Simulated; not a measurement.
# From PBEsol to G0W0: PtSeS (1T monolayer)

Aim: the quasiparticle gap of PtSeS (1T monolayer), starting from PBEsol.

Method: PBEsol, then G0W0 on it, plane waves, PAW.

## 1. Set-up

The cell holds 3 atoms: 1 Pt, 1 S and 1 Se. Cell: a = 3.587 Å, b = 3.587 Å, c = 28.300 Å, α = 90.0°, β = 90.0°, γ = 120.0°. Vacuum lies along c.

The structure was relaxed with PBEsol-D3(BJ). The runs that relaxed it are not among those shown. Spin-orbit coupling is left out unless a step names it. The default PAW set here is soft_2. Its files were made with PBE. The Coulomb interaction is cut off across the vacuum.

## 2. Bands along the symmetry lines

Levels along a band path and on the mesh show where this functional puts the band edges.

This step: DFT, PBEsol, plane waves, PAW.

input.yaml

```yaml
crystal:
  lattice:
    - [3.5869349981, 0.0, 0.0]
    - [-1.793467499, 3.10637683, 0.0]
    - [0.0, 0.0, 28.3]
  atoms:
    - { symbol: Pt, position: [0.0, 0.0, 0.5024055174] }
    - { symbol: S, position: [0.3333333333, 0.6666666667, 0.5449548466] }
    - { symbol: Se, position: [0.6666666667, 0.3333333333, 0.4550451534] }
  periodic: [true, true, false]
kpoints:
  mp_grid: { grid: [6, 6, 1] }
  band_path:
    path:
      - [0, 0, 0]
      - [0.5, 0, 0]
      - [0.3333333333333, 0.3333333333333, 0]
      - [0, 0, 0]
    npoints: 10
hamiltonian:
  xc: pbesol
scf:
  occupations: { method: fermi_dirac, width: 0.02 }
  n_extra_bands: 5
output:
  eigenvalues: true
  write_density: true
  write_potential: true
  elf: true
  volumetric_format: npy
```

Command:

```
$ dft run input.yaml --threads 4 --pin off --max-ram 17510MiB --backend cpu --events-out ev --progress --plain --runs-dir out
```

Numbers of over 12 decimals in the logs are rounded to 6 here.

The program printed:

```text
scf.n_extra_bands = 5 over 20 filled bands (N_el = 40.0): the run solves 25 bands
Engine: dft, aarch64-unknown-linux-gnu
Pseudopotentials: kind: paw
Pseudopotential: Pt, paw, valence charge 18, recommended cutoff 420 eV (normal), Pt.paw
Pseudopotential: S, paw, valence charge 6, recommended cutoff 420 eV (normal), S.paw
Pseudopotential: Se, paw, valence charge 16, recommended cutoff 420 eV (normal), Se.paw
Functional definition: PBEsol
  exchange = pbesol_x
  correlation = pbesol_c
Crystal: 3 atoms, lattice volume = 315.329 Å³
Basis set: ecut = 420 eV, 6065 PW (Γ)
Bands: 25, of which v1, the nominal top of the filled ones, is band 20 counted from 1 (19 counted from 0)
Symmetry: 6 space group operations
Space group: P3m1 (ITA 156), of the structure as read, at distance tolerance 6.8e-5 Å
k-points: 7 of 36 (time reversal used)
Non-local potential: Pt, projectors of the file, l = 0: 3, l = 1: 2, l = 2: 2, l = 3: 1
Non-local potential: S, projectors of the file, l = 0: 2, l = 1: 2, l = 2: 2
Non-local potential: Se, projectors of the file, l = 0: 2, l = 1: 2, l = 2: 3, l = 3: 1
PAW form: soft (Blöchl's): semilocal exchange-correlation on the pseudo side does not see the compensation charge
PAW frozen core: Pt, regenerated for the run's functional, and the local potential with it (the file was generated under x = pbe(κ = 0.804, μ = 0.219515), c = pbe(β = 0.066725))
PAW frozen core: S, regenerated for the run's functional, and the local potential with it (the file was generated under x = pbe(κ = 0.804, μ = 0.219515), c = pbe(β = 0.066725))
PAW frozen core: Se, regenerated for the run's functional, and the local potential with it (the file was generated under x = pbe(κ = 0.804, μ = 0.219515), c = pbe(β = 0.066725))
PAW one-centre angular grid: Pt, 590 points (default); XC on 64 Gauss nodes
PAW one-centre angular grid: S, 110 points (default); XC on 64 Gauss nodes
PAW one-centre angular grid: Se, 590 points (default); XC on 64 Gauss nodes
Initial density: superposition of atomic densities (neutral atoms: chi_scale 0, normalization atom), corrected by the library's trained network
Initial wavefunctions: pseudopotential atomic-orbital guess
Functional: x = pbesol(κ = 0.804, μ = 0.123457), c = pbesol(β = 0.046)
SCF iter   1: F=—  HF=-18694.024257 eV  |F-HF|=—  |Δ(HF+E_count)|=         —  Δρ=1.79e-3  dr2=1.45e-2  ethr=1.77e-3  ⟨swp⟩=14.9  Hψ=1381  notcnv=0
preconditioner: auto → none  [insulator: Δε(μ)=1.695 eV  Ē_g=9.834 eV  σ=0.020 eV  W_gap=1.00  n_scr=16 (ndim 8)  ℏωp=9.8 eV  f_vac=0.781  D(μ)=0.00/eV (n_scr^D=0)  ε∞_Penn≈2.0]
SCF iter   2: F=—  HF=-18694.031288 eV  |F-HF|=—  |Δ(HF+E_count)|=   7.03e-3  Δρ=1.86e-3  dr2=1.06e-1  ethr=3.64e-5  ⟨swp⟩=4.7  Hψ=505  notcnv=0  defer=7
SCF iter   3: F=—  HF=-18694.028749 eV  |F-HF|=—  |Δ(HF+E_count)|=   2.54e-3  Δρ=1.61e-3  dr2=7.71e-2  ethr=3.64e-5  ⟨swp⟩=5.4  Hψ=404  notcnv=0  defer=7
SCF iter   4: F=—  HF=-18694.024198 eV  |F-HF|=—  |Δ(HF+E_count)|=   4.55e-3  Δρ=9.12e-4  dr2=2.29e-2  ethr=3.64e-5  ⟨swp⟩=4.0  Hψ=238  notcnv=0  defer=7
SCF iter   5: F=—  HF=-18694.022613 eV  |F-HF|=—  |Δ(HF+E_count)|=   1.58e-3  Δρ=2.84e-4  dr2=1.03e-3  ethr=3.64e-5  ⟨swp⟩=3.1  Hψ=250  notcnv=0  defer=7
SCF iter   6: F=—  HF=-18694.022762 eV  |F-HF|=—  |Δ(HF+E_count)|=   1.49e-4  Δρ=8.88e-5  dr2=4.40e-5  ethr=2.57e-6  ⟨swp⟩=3.0  Hψ=303  notcnv=0  defer=7
SCF iter   7: F=—  HF=-18694.022855 eV  |F-HF|=—  |Δ(HF+E_count)|=   9.31e-5  Δρ=4.53e-5  dr2=1.04e-5  ethr=1.10e-7  ⟨swp⟩=3.4  Hψ=351  notcnv=0  defer=7
SCF iter   8: F=—  HF=-18694.022855 eV  |F-HF|=—  |Δ(HF+E_count)|=   7.71e-8  Δρ=1.57e-5  dr2=1.18e-6  ethr=2.61e-8  ⟨swp⟩=3.0  Hψ=333  notcnv=0  defer=7
SCF iter   9: F=—  HF=-18694.022855 eV  |F-HF|=—  |Δ(HF+E_count)|=   2.05e-7  Δρ=5.79e-6  dr2=2.82e-7  ethr=2.95e-9  ⟨swp⟩=3.0  Hψ=312  notcnv=0  defer=7
SCF iter  10: F=-18694.022855 eV  HF=-18694.022855 eV  |F-HF|=3.33e-9  |Δ(HF+E_count)|=   4.49e-8  Δρ=8.67e-7  dr2=4.61e-9  ethr=2.50e-10  ⟨swp⟩=13.7  Hψ=649  notcnv=0
SCF 1 converged in 10 iterations: F = -18694.022855 eV  dr2 = 4.61e-9
  greatest PAW one-centre occupation: 1.000 electrons in one spin orbital (limit 2), on the Pt atom at site 0 (counted from 0), in its partial waves of l = 0
NSCF: frozen V_eff on 31 k-points
WARN: The output density's exchange-correlation potential varies sharply where the density is thin. Do not read a vacuum level from v_tot or v_xc, or from such a field of the output density. On a cell that repeats whose density bears no net charge and no dipole along the vacuum's axis use v_es (v_loc + v_h of the components); under efield.dipole_correction with no amplitude use v_es + v_field, which holds any externa [...]
SCF converged after 10 iterations
Free energy (F): -18694.022855 eV
Harris-Foulkes:  -18694.022855 eV  (|F-HF|=3.33e-9)
Internal energy: -18694.022855 eV  (E = F + TS)
E sigma→0 (E₀):  -18694.022855 eV
Fermi energy:    -5.126774 eV
--- Per-component energies (eV) ---
  E_band       = -1335.003371
  E_kinetic    = 863.092287
  E_local      = -81204.079321  (includes V_loc(G=0)·N_el)
  E_nonlocal   = -361.578595
  E_hartree    = 39967.159935
  E_xc         = -459.780197
  E_vxc        = -487.817165  (∫ρ·V_xc dr)
  E_paw        = -11768.507351  (= ΣΔE_a)
  E_vpaw       = -78.941346  (= ΣTr[D̂ρ^β])
  E_aug_tail   = -0.000409  (compensation charges beyond the density's cutoff)
  E_ewald      = 34268.313415
  E_core_change = 1.357381  (= ΣΔE_core)
  E_smearing   = -0.000000  (= −TS)
  E_closure    = -0.000000  (closes the sum)
  Σ components = -18694.022855   (vs F -18694.022855, Δ=0.00e0)
--- Band table (eV; the first three rows and the last of 7) ---
  k-point 0: bands = [... 16 lower, -7.2511, -6.6264, -6.0968, -6.0968, -2.7765, -2.7765, -1.1237 (-1.1245°), -0.3912, ... 1 higher]
  k-point 1: bands = [... 16 lower, -7.9381, -6.4587, -6.1028, -5.9923, -4.1432, -3.1432, -0.4661 (-0.4691°), 0.2781, ... 1 higher]
  k-point 2: bands = [... 16 lower, -8.3344, -7.3792, -6.8532, -6.5364, -3.9943, -3.1983, -0.6759, 0.8178, ... 1 higher]
  k-point 6: bands = [... 16 lower, -8.7907, -8.2828, -7.0216, -6.7440, -4.2943, -3.7666, 0.4710, 2.4636, ... 1 higher]
  ° read free of the cell's end (the report's vacuum.weakly_bound_levels)
```

The job ended after 8.1 s (4 threads of Arm Neoverse N1, shared host; peak memory 0.56 GiB; 31 s of CPU time).

This step gave:

- filled bands: 20
- gap: 1.557 eV
- valence top at: k = (0.133, 0.133, 0.000)
- conduction bottom at: k = (0.250, 0.000, 0.000)
- least direct gap: 1.674 eV
- cell height: 28.3 Å
- thickness between outer atoms: 2.544 Å
- ionisation potential (top face): 6.334 eV
- electron affinity (top face): 4.777 eV

Over mesh and path the gap is 1.557 eV, from k = (0.133, 0.133, 0.000) to k = (0.250, 0.000, 0.000). The least direct gap found is 1.674 eV, at k = (0.200, 0.000, 0.000). On the 6×6×1 mesh alone the same run gives 1.698 eV, so that mesh misses an edge of PBEsol: 1.698 − 1.557 = +0.141 eV. The program's warnings for this run: xc potential rough in thin density.

The electronic bands at the labelled points (eV, zero at the top of the highest nominally filled band):

```csv
point,band 17,band 18,band 19,band 20,band 21,band 22,band 23,band 24
Γ,-1.28,-0.65,-0.12,-0.12,3.20,3.20,4.85,5.58
halfway,-2.27,-0.65,-0.38,-0.22,1.56,2.72,5.82,6.19
M,-2.40,-1.96,-1.96,-1.47,2.68,2.91,5.03,6.31
halfway,-2.57,-2.29,-1.34,-0.85,2.03,2.53,5.82,7.50
K,-2.82,-2.31,-1.05,-0.77,1.68,2.21,6.45,8.44
halfway,-2.30,-0.94,-0.68,-0.02,1.85,2.05,6.35,6.77
Γ,-1.28,-0.65,-0.12,-0.12,3.20,3.20,4.85,5.58
```

Valence density in the ca plane at fractional y = 0.000, with atoms of Pt within 0.2 Å of it. It is the smooth field of the valence electrons, not physical close to the nuclei.

Ten steps, logarithmic in the rise over the least value, from '0' (0 e/Å³) to '9' (11 e/Å³), each cell a mean:
```
00000000000000001368997421000000000000000000
00000000000000011246775321000000000000000000
00000000000000112233433321100000000000000000
00000000000000123332222322100000000000000000
00000000000000123332222332100000000000000000
00000000000000122333333322100000000000000000
00000000000000012234554321000000000000000000
00000000000000011257886421000000000000000000
00000000000000001369998521000000000000000000
```
Columns run along c (16.0 Å, from fractional 0.24 to 0.81 of the cell), rows up along a (3.6 Å). Atoms in or near the plane, at fractional coordinates: Pt at (0.50, 0.00).

Electrostatic potential energy in the ca plane at fractional y = 0.000, with atoms of Pt within 0.2 Å of it. With pseudopotentials it is smooth inside the atoms' cores, unlike the true potential.

Ten even steps from '0' (-47 eV) to '9' (0 eV), each cell a mean:
```
99999999999999999830000689999999999999999999
99999999999999999862014899999999999999999999
99999999999999998887778899999999999999999999
99999999999999987788998888999999999999999999
99999999999999987788998888999999999999999999
99999999999999988888888889999999999999999999
99999999999999999876447899999999999999999999
99999999999999999850001799999999999999999999
99999999999999999830000589999999999999999999
```
Columns run along c (16.0 Å, from fractional 0.24 to 0.81 of the cell; values clipped at the 3rd and 97th percentile), rows up along a (3.6 Å). Atoms in or near the plane, at fractional coordinates: Pt at (0.50, 0.00).

## 3. One-shot GW

G0W0 replaces the xc potential by a self-energy built once from the orbitals of the start. Levels are corrected in the window of bands that the input names, at points of the mesh.

This step: G0W0 on PBEsol, plane waves, PAW.

input.yaml, the sections that differ from step 2:

```yaml
kpoints:
  mp_grid: { grid: [6, 6, 1] }
scf:
  occupations: { method: fixed }
  convergence: { dr2_threshold: 1.0e-10 }
gw:
  n_empty_bands: 465
  ecut_chi: 75.0
  qp_bands: [v2, c2]
  qp_kpoints: band_edges
  screening: { model: contour_deformation }
# crystal, hamiltonian: as in step 2
# output: removed
```

The program printed:

```text
[...]
Crystal: 3 atoms, lattice volume = 315.329 Å³
Basis set: ecut = 420 eV, 6065 PW (Γ)
Bands: 24, of which v1, the nominal top of the filled ones, is band 20 counted from 1 (19 counted from 0)
Symmetry: 6 space group operations
[...]
k-points: 7 of 36 (time reversal used)
[...]
SCF iter   1: F=—  HF=-18694.023338 eV  |F-HF|=—  |Δ(HF+E_count)|=         —  Δρ=1.77e-3  dr2=1.42e-2  ethr=1.77e-3  ⟨swp⟩=7.6  Hψ=950  notcnv=0  defer=13
[...]
SCF iter  13: F=-18694.022855 eV  HF=-18694.022855 eV  |F-HF|=7.28e-12  |Δ(HF+E_count)|=  2.91e-11  Δρ=4.83e-8  dr2=9.41e-12  ethr=1.00e-12  ⟨swp⟩=15.1  Hψ=851  notcnv=0
SCF 1 converged in 13 iterations: F = -18694.022855 eV  dr2 = 9.41e-12
[...]
NSCF: frozen V_eff on 7 k-points
G₀W₀ screening: q 1/7
[... further progress lines ...]
SCF converged after 13 iterations
Free energy (F): -18694.022855 eV
[...]
Internal energy: -18694.022855 eV  (E = F + TS)
E sigma→0 (E₀):  -18694.022855 eV
Fermi energy:    -5.992345 eV
[...]
--- Band table (eV; the first three rows and the last of 7) ---
  k-point 0: bands = [... 16 lower, -7.2511, -6.6264, -6.0968, -6.0968, -2.7766, -2.7766, -1.1237, -0.3912]
  k-point 1: bands = [... 16 lower, -7.9381, -6.4588, -6.1028, -5.9923, -4.1433, -3.1432, -0.4661, 0.2781]
  k-point 2: bands = [... 16 lower, -8.3344, -7.3792, -6.8532, -6.5364, -3.9944, -3.1983, -0.6760, 0.8178]
  k-point 6: bands = [... 16 lower, -8.7907, -8.2828, -7.0216, -6.7440, -4.2944, -3.7667, 0.4710, 2.4636]
--- G₀W₀: contour deformation, 7 samples at zero and on the imaginary axis and 1 off it, 36 q-points, 465 empty bands' worth ---
  eigenvalues of the whole cell's RPA ε∞ on this k-mesh (on a slab, of 1 + 4πα/V) = 1.1581, 3.9136, 3.9136; static W/v taken at q = 0 is 0.474449
  bands read: the sum over 485 bands ends inside a degenerate multiplet in 1 slot, whose members it reads at an even weight; the widest, k=0: bands 485 to 486 (counted from 1) at 1/2 each
  gw.qp_kpoints: band_edges: 6 of 7 stored k-points solved, in 1 pass; an edge of the gap read off the rows below is read off those points alone
    valence top: of the k-points left out ik 3 came nearest to being solved in a further pass, in band 20 (counted from 1, as in the quasiparticle table): it holds the edge there only if its correction is more favourable than any solved in that band by at least 1.408 eV; those differ by 0.059 eV
    conduction bottom: of the k-points left out ik 3 came nearest to being solved in a further pass, in band 21 (counted from 1, as in the quasiparticle table): it holds the edge there only if its correction is more favourable than any solved in that band by at least 0.994 eV; those differ by 0.032 eV
    ik  band        ε_KS         Σx   Σc(E_QP)       V_xc       Z   E_QP_lin       E_QP  E_QP is
     0    19     -6.0968   -18.1250     1.4002   -16.4466  0.7147    -6.3778    -6.3750  root
     0    20     -6.0968   -18.1250     1.4002   -16.4466  0.7147    -6.3778    -6.3750  root
     0    21     -2.7766   -16.8939    -3.2034   -20.7664  0.6806    -2.0849    -2.1075  root
     0    22     -2.7766   -16.8939    -3.2034   -20.7664  0.6806    -2.0849    -2.1075  root
     1    19     -6.1028   -20.0200     1.7984   -17.9408  0.7159    -6.3865    -6.3837  root
     1    20     -5.9923   -21.2213     2.2787   -18.6215  0.7068    -6.3174    -6.3135  root
     1    21     -4.1433   -16.1151    -2.6882   -19.4464  0.7255    -3.4844    -3.5002  root
     1    22     -3.1432   -16.2928    -3.2064   -20.1706  0.6966    -2.4379    -2.4719  root
     2    19     -6.8532   -22.0771     2.5166   -19.2607  0.7061    -7.1569    -7.1530  root
     2    20     -6.5364   -21.5281     2.5765   -18.6148  0.6978    -6.8783    -6.8732  root
     2    21     -3.9944   -16.4559    -2.8190   -19.9138  0.7188    -3.3388    -3.3555  root
     2    22     -3.1983   -16.2847    -3.2832   -20.2443  0.6951    -2.4895    -2.5220  root
     4    19     -6.6572   -24.0347     2.9917   -20.7297  0.7024    -6.9747    -6.9704  root
     4    20     -5.9983   -20.5088     2.1206   -18.0624  0.7093    -6.3282    -6.3242  root
     4    21     -4.1278   -15.2759    -2.8742   -18.7910  0.7221    -3.4705    -3.4868  root
     4    22     -3.9224   -16.2223    -3.0051   -19.8953  0.7176    -3.2353    -3.2545  root
     5    19     -7.4433   -22.3198     3.0672   -18.9194  0.6771    -7.7821    -7.7765  root
     5    20     -6.5415   -23.0086     2.7751   -19.9175  0.7022    -6.8618    -6.8575  root
     5    21     -4.0741   -15.7889    -2.8800   -19.3058  0.7185    -3.4206    -3.4372  root
     5    22     -3.4377   -16.7817    -3.3445   -20.8219  0.7018    -2.7142    -2.7419  root
     6    19     -7.0216   -25.4150     3.3806   -21.7180  0.6988    -7.3426    -7.3380  root
     6    20     -6.7440   -25.4829     3.4359   -21.7378  0.6935    -7.0577    -7.0531  root
     6    21     -4.2944   -15.8900    -2.9569   -19.4936  0.7182    -3.6310    -3.6477  root
     6    22     -3.7667   -16.0250    -3.1820   -19.8907  0.7131    -3.0616    -3.0830  root
```

The job ended after 8 min (4 threads; peak memory 4.7 GiB; 31 min of CPU time).

This step gave:

```yaml
bands_summed: 485
plane_waves_in_the_screening_matrix: 501
q_points_in_the_mesh: 36
g0w0_gap_over_the_corrected_points: 2.666 eV
k_of_the_valence_top: 0, 0.1667, 0
k_of_the_conduction_bottom: 0.3333, 0.3333, 0
starting_gap_on_the_mesh: 1.698 eV
z_at_the_valence_top: 0.7068
z_at_the_conduction_bottom: 0.7182
least_direct_g0w0_gap_over_the_corrected_points: 2.813 eV
```

Over 6 of 7 irreducible mesh points the G0W0 gap is 2.666 eV, from k = (0.000, 0.167, 0.000) to k = (0.333, 0.333, 0.000). The PBEsol gap of this run on the mesh is 1.698 eV. The two states that bound the G0W0 gap lie that far apart at the start, so the correction of the gap is 2.666 − 1.698 = +0.968 eV.

Labels follow the order of the start: v1 is the top filled band, c1 the lowest empty one; levels that stay degenerate share a row, the window can cut a multiplet, doubted levels are not marked in this list, bands outside the window were not corrected, and the list may be a part of the corrected levels. The levels before and after the correction (eV, zero at the valence-band top of each column):

```csv
,conduction bottom,valence top
Kohn-Sham,1.70,0.00
G0W0,2.67,0.00
```

```csv
,level,occupation,energy (eV)
Kohn-Sham,(0 0.167 0) v2,2,-0.110
Kohn-Sham,(0 0.167 0) v1,2,0.000
Kohn-Sham,(0 0.167 0) c1,0,1.849
Kohn-Sham,(0 0.167 0) c2,0,2.849
Kohn-Sham,(0.333 0.333 0) v2,2,-1.029
Kohn-Sham,(0.333 0.333 0) v1,2,-0.752
Kohn-Sham,(0.333 0.333 0) c1,0,1.698
Kohn-Sham,(0.333 0.333 0) c2,0,2.226
G0W0,(0 0.167 0) v2,2,-0.070
G0W0,(0 0.167 0) v1,2,0.000
G0W0,(0 0.167 0) c1,0,2.813
G0W0,(0 0.167 0) c2,0,3.842
G0W0,(0.333 0.333 0) v2,2,-1.024
G0W0,(0.333 0.333 0) v1,2,-0.740
G0W0,(0.333 0.333 0) c1,0,2.666
G0W0,(0.333 0.333 0) c2,0,3.230
```

The parts of the quasiparticle energy for the two states that bound the G0W0 gap, in eV on the run's own scale (QP = start + Σx + Σc − Vxc, with Σc at the quasiparticle energy):

```csv
edge,k,band,start,Σx,Σc,Vxc,Z,QP
valence top,"(0.000, 0.167, 0.000)",20,−5.992,−21.221,2.279,−18.622,0.707,−6.314
conduction bottom,"(0.333, 0.333, 0.000)",21,−4.294,−15.890,−2.957,−19.494,0.718,−3.648
```

(Part 1 of 2 ends here.)

[Paths, hosts, dates, memory and timing lines, banners, echoed tables and standing remarks are left out of the program output.]

[Logs are printed without paths, hosts, clocks, repeated set-up lines and the standing remarks that a program may print on its own settings, such as how far it seeks lower states.]

[Runs of the session that timed out or met a known fault of the program may be left out.]

[Cells called generated may have been cut or substituted from an entry of the Crystallography Open Database or the Materials Project.]

[Hosts, paths, dates, database ids (printed as entryN), source tags and the programs' standing remarks are cut or masked in the printed files.]
